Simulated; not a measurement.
# Calculated records

```json
{"subject": "IrCl3 bilayer (AB) in a perpendicular field", "lattice_ang": [[5.988, 0.0, -0.0], [-2.994, 5.1858, 0.0], [0.0, 0.0, 25.9547]], "atoms": [["Cl", 0.6489, 0.9993, 0.3468], ["Cl", 0.0007, 0.6496, 0.3468], ["Cl", 0.3504, 0.3511, 0.3468], ["Ir", 0.3333, 0.6667, 0.3964], ["Ir", 0.6667, 0.3333, 0.3961], ["Cl", 0.3483, 0.001, 0.4452], ["Cl", 0.999, 0.3473, 0.4452], ["Cl", 0.6527, 0.6517, 0.4452], ["Cl", 0.3184, 0.3323, 0.5548], ["Cl", 0.6677, 0.986, 0.5548], ["Cl", 0.014, 0.6816, 0.5548], ["Ir", 1.0, 0.0, 0.6039], ["Ir", 0.3333, 0.6667, 0.6036], ["Cl", 0.0178, 0.334, 0.6532], ["Cl", 0.666, 0.6837, 0.6532], ["Cl", 0.3163, 0.9822, 0.6532]], "method": "plane-wave DFT, PBEsol-D3(BJ), built-in PAW (and 2 further levels or steps)", "program": "unnamed code", "settings_of_one_run": "cutoff 420 eV, 12×12×1 k-mesh, Fermi-Dirac occupations, smearing width 0.05 eV, 2 layers, stack IrCl3 bilayer (AB), PAW set soft 2", "cost": "11 runs, 27 min in all on 4 threads of Arm Neoverse V1, shared host (the runs of this entry)", "notes": "The program’s warnings: xc potential rough in thin density. Semilocal functionals give gaps that are too small, and excitons are not included. Spin-orbit coupling is left out, which matters for the bands of elements this heavy.", "results": {"gap_without_field": "1.97 eV", "ionisation_energy_upper_face": "6.00 eV", "electron_affinity_upper_face": "4.02 eV", "equivalent_conductor_thickness_atoms_held": "8.19 Å", "equivalent_conductor_thickness_atoms_relaxed": "8.29 Å"}}
```

[Logs are printed without paths, hosts, clocks, repeated set-up lines and the standing remarks that a program may print on its own settings, such as how far it seeks lower states.]

[Hosts, paths, dates, database ids (printed as entryN), source tags and the programs' standing remarks are cut or masked in the printed files.]

[Maps of the electrostatic potential energy from the program leave out the sawtooth potential of an applied field or a dipole correction, so their vacuum need not be flat; planar profiles and work functions include it.]
